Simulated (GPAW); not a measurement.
# Si/Au(111): work function by functional and basis, part 2 of 2

How far do functional and basis move the work function of Si/Au(111)?

GPAW 26.7.0; GPAW, PAW setups; slab in vacuum, relaxation (the session's first sound run).

So far, upper work function (eV): step 2 (relaxation, PBE, GPAW) 4.48; step 4 (self-consistent run: xc = "vdW-DF2", GPAW, PAW setups, GPAW) 4.64; step 5 (OptPBE vdW: xc = "optPBE-vdW", GPAW, PAW setups, GPAW) 4.61; step 6 (self-consistent run: xc = "RPBE") 4.41; step 7 (self-consistent run: xc = "LDA") 4.65.

## 8. Self-consistent run: xc = "revPBE"

The same geometry under revPBE, to see how far the functional moves the levels against the vacuum.

run.py reads:

```python
import json
import numpy as np
from ase import Atoms
from gpaw import GPAW, PW

slab = Atoms(
    ['Au', 'Au', 'Au', 'Au', 'Si'],
    positions=[
        [0.00000, 0.00000, 7.00000],
        [1.44250, 0.83283, 9.35559],
        [2.88500, 1.66565, 11.84860],
        [0.00000, 0.00000, 14.38730],
        [1.44250, 0.83283, 16.56160]],
    cell=[[2.885, 0.0, 0.0], [1.4425, 2.49848, 0.0], [0.0, 0.0, 23.05469]],
    pbc=[True, True, False])

slab.calc = GPAW(mode=PW(400), xc='revPBE', kpts={'size': (13, 13, 1), 'gamma': True},
                 occupations={'name': 'fermi-dirac', 'width': 0.1}, nbands='200%',
                 convergence={'density': 1e-05}, maxiter=200,
                 poissonsolver={'dipolelayer': 'xy'},
                 symmetry={'tolerance': 1e-3}, txt='slab.txt')
result = {}
energy = slab.get_potential_energy()
fermi = slab.calc.get_fermi_level()
v = slab.calc.get_electrostatic_potential().mean((0, 1)) - fermi
n = slab.calc.get_pseudo_density().mean((0, 1))
L = slab.cell[2, 2]
z = np.arange(len(v)) * L / len(v)
low, high = slab.positions[:, 2].min(), slab.positions[:, 2].max()
below, above = np.interp([low - 4.8, high + 4.8], z, v)
slopes = [np.interp(x, z, np.gradient(v, z)) for x in (low - 4.8, high + 4.8)]
eps = np.array([[slab.calc.get_eigenvalues(k, s) for k in range(len(slab.calc.get_ibz_k_points()))]
                for s in range(slab.calc.get_number_of_spins())]) - fermi
top, bottom = eps[eps < 0].max(), eps[eps > 0].min()
dipole = slab.get_dipole_moment()[2]
print(f'energy {energy:.4f} eV, Fermi level {fermi:.4f} eV, dipole {dipole:.5f} e A')
print(f'potential 4.8 A off the faces, from the Fermi level: lower {below:.4f} eV, upper {above:.4f} eV')
print(f'slope of the potential there: lower {slopes[0]:.5f}, upper {slopes[1]:.5f} eV/A')
print(f'nearest levels on the mesh: {top:.4f} and {bottom:.4f} eV')
print('magnetic moment', round(slab.get_magnetic_moment(), 3))
result.update(energy=energy, fermi=fermi, dipole=dipole, below=below, above=above, slopes=slopes, edges=[top, bottom],
              z=z.tolist(), v=v.tolist(), n=n.tolist(), positions=slab.positions.tolist(),
              forces=slab.get_forces(apply_constraint=False).tolist(), moments=slab.get_magnetic_moments().tolist())
json.dump(result, open('result.json', 'w'))
```

Started as:

```
$ OMP_NUM_THREADS=1 OPENBLAS_NUM_THREADS=1 python run.py
```

Output:

```text
energy -14.6654 eV, Fermi level 2.5908 eV, dipole 0.02529 e A
potential 4.8 A off the faces, from the Fermi level: lower 5.0505 eV, upper 4.4119 eV
slope of the potential there: lower -0.00043, upper 0.00029 eV/A
nearest levels on the mesh: -0.0514 and 0.0005 eV
magnetic moment 0.0
```

It took 95 s on 1 thread of Arm Neoverse V1, shared host; peak memory 0.22 GiB.

Numbers from this step:

| Property | Result |
| --- | --- |
| dipole along the normal | 0.02529 e·Å |
| levels nearest the Fermi level on the mesh | -0.05144, 4.83e-4 eV from the Fermi level |
| upper work function | 4.412 eV |
| lower work function | 5.051 eV |

The electrostatic potential energy of an electron (without an applied field's), less the Fermi level, planar mean oscillates, so the rows of the table below give means over windows of 2.35 Å about each position, cut where the curve ends. Its maxima inside the range that stand out by 2 % of the span (Å: eV): 8.2: 0.333, 10.6: 1.13, 13.1: 1.14, 15.5: -1.42. Its minima: 7.0: -23.2, 9.4: -23.4, 11.8: -23.7, 14.4: -24.1, 16.5: -18.4.

The electrostatic potential energy of an electron (without an applied field's), less the Fermi level, planar mean by z; means over each step:

z (Å), electrostatic potential energy of an electron (without an applied field's), less the Fermi level, planar mean (eV) and a bar from the least value:
```
     1.18        5.0 ##############################
     3.53        5.0 ##############################
     5.88       -3.1 ###############
     8.23       -9.8 ###
    10.58       -8.4 #####
    12.93       -8.3 ######
    15.28      -11.3 
    17.63       -2.7 ################
    19.98        4.4 #############################
    22.33        4.4 #############################
```

The upper face's work function is 4.412 eV, against 4.482 eV in the first plane-wave PBE run at this geometry.

## 9. Real-space grid: mode = "fd"

A real-space grid is a second complete basis, so it checks the plane-wave result.

run.py, as its differences from that of step 8:

```diff
@@ -3,3 +3,3 @@
 from ase import Atoms
-from gpaw import GPAW, PW
+from gpaw import GPAW
 
@@ -16,3 +16,3 @@
 
-slab.calc = GPAW(mode=PW(400), xc='revPBE', kpts={'size': (13, 13, 1), 'gamma': True},
+slab.calc = GPAW(mode='fd', h=0.18, xc='PBE', kpts={'size': (13, 13, 1), 'gamma': True},
                  occupations={'name': 'fermi-dirac', 'width': 0.1}, nbands='200%',
```

Output:

```text
energy -17.2430 eV, Fermi level -4.8458 eV, dipole 0.02914 e A
potential 4.8 A off the faces, from the Fermi level: lower 5.2098 eV, upper 4.4815 eV
slope of the potential there: lower -0.00035, upper 0.00024 eV/A
nearest levels on the mesh: -0.0520 and 0.0017 eV
magnetic moment 0.0
```

It took 5.2 min on 1 thread; peak memory 0.61 GiB.

This step gave:

- dipole along the normal: 0.02914 e·Å
- levels nearest the Fermi level on the mesh: -0.05196, 0.001729 eV from the Fermi level
- upper work function: 4.482 eV
- lower work function: 5.210 eV

The upper face's work function is 4.482 eV, against 4.482 eV in the first plane-wave PBE run at this geometry.

## 10. Atomic orbitals: mode = "lcao"

Atom-centred orbitals end a few angstrom from the surface, which tests how much the density's tail matters.

run.py, as its differences from that of step 9:

```diff
@@ -16,4 +16,4 @@
 
-slab.calc = GPAW(mode='fd', h=0.18, xc='PBE', kpts={'size': (13, 13, 1), 'gamma': True},
-                 occupations={'name': 'fermi-dirac', 'width': 0.1}, nbands='200%',
+slab.calc = GPAW(mode='lcao', basis='dzp', h=0.18, xc='PBE', kpts={'size': (13, 13, 1), 'gamma': True},
+                 occupations={'name': 'fermi-dirac', 'width': 0.1}, nbands='120%',
                  convergence={'density': 1e-05}, maxiter=200,
```

Output:

```text
energy -15.1761 eV, Fermi level -4.6967 eV, dipole 0.00597 e A
potential 4.8 A off the faces, from the Fermi level: lower 4.7700 eV, upper 4.6234 eV
slope of the potential there: lower -0.00000, upper -0.00000 eV/A
nearest levels on the mesh: -0.0000 and 0.0199 eV
magnetic moment 0.0
```

Elapsed: 97 s, on 1 thread; peak memory 0.24 GiB.

This step gave:

```yaml
dipole_along_the_normal: 0.005967 e·Å
levels_nearest_the_fermi_level_on_the_mesh: -5.12e-7, 0.01985 eV from the Fermi level
upper_work_function: 4.623 eV
lower_work_function: 4.770 eV
```

The upper face's work function is 4.623 eV, against 4.482 eV in the first plane-wave PBE run at this geometry.

## 11. All levels side by side

Times are for 1 thread of Arm Neoverse V1, shared host. Results by setting:

| no. | run | upper work function (eV) | lower work function (eV) | time | memory (GiB) |
| --- | --- | --- | --- | --- | --- |
| 1 | pw | 4.482 | 5.213 | 91 s | 0.22 |
| 2 | vdW DF2 | 4.642 | 5.530 | 2.7 min | 0.33 |
| 3 | optPBE vdW | 4.613 | 5.374 | 1.8 min | 0.33 |
| 4 | RPBE | 4.414 | 5.029 | 94 s | 0.22 |
| 5 | LDA | 4.648 | 5.632 | 92 s | 0.22 |
| 6 | revPBE | 4.412 | 5.051 | 95 s | 0.22 |
| 7 | fd | 4.482 | 5.210 | 5.2 min | 0.61 |
| 8 | lcao | 4.623 | 4.770 | 97 s | 0.24 |

## 12. Side by side

Results and costs are gathered.

This step: comparison of work functions, dipole and cost (GPAW 26.7.0).

Ladder, by row:

| step | code | work function, upper (eV) | work function, lower (eV) | dipole (e Å) | wall time (s) | peak memory (GiB) | threads |
| --- | --- | --- | --- | --- | --- | --- | --- |
| pw | GPAW | 4.482 | 5.213 | 0.02896 | 90.53 | 0.22 | 1 |
| vdW-DF2 | GPAW | 4.642 | 5.53 | 0.03524 | 160.1 | 0.33 | 1 |
| optPBE-vdW | GPAW | 4.613 | 5.374 | 0.03016 | 105.4 | 0.33 | 1 |
| RPBE | GPAW | 4.414 | 5.029 | 0.02435 | 94.05 | 0.22 | 1 |
| LDA | GPAW | 4.648 | 5.632 | 0.03903 | 91.6 | 0.22 | 1 |
| revPBE | GPAW | 4.412 | 5.051 | 0.02529 | 95.05 | 0.22 | 1 |
| fd | GPAW | 4.482 | 5.21 | 0.02914 | 310 | 0.61 | 1 |
| lcao | GPAW | 4.623 | 4.77 | 0.005967 | 96.95 | 0.24 | 1 |

## 13. Results

| Quantity | Value |
| --- | --- |
| work function, upper and lower face | 4.482 and 5.213 eV |
| dipole along the normal | 0.0290 e Å |

**Reading.** With plane waves and PBE the work function is 4.48 eV on the upper face and 5.21 eV on the lower. The two faces differ by 0.73 eV, the step that the slab's dipole makes (e p/(ε0 A) gives 0.73 eV), so the dipole layer is needed. Over the sound runs of the table the upper face's work function spans 4.412 (revPBE) to 4.648 eV (LDA). Atomic orbitals miss the plane-wave value by 0.14 eV, since they describe the tail of the density in the vacuum poorly. The cell of 7.21 Å² holds one Si, started on one chosen site; other sites and coverages weren't tried. The in-plane lattice was kept as typed, which isn't the functional's own and leaves some strain; spin-orbit coupling and temperature are left out.

[Logs are printed without paths, hosts, clocks, repeated set-up lines and the standing remarks that a program may print on its own settings, such as how far it seeks lower states.]

[Hosts, paths, dates, database ids (printed as entryN), source tags and the programs' standing remarks are cut or masked in the printed files.]
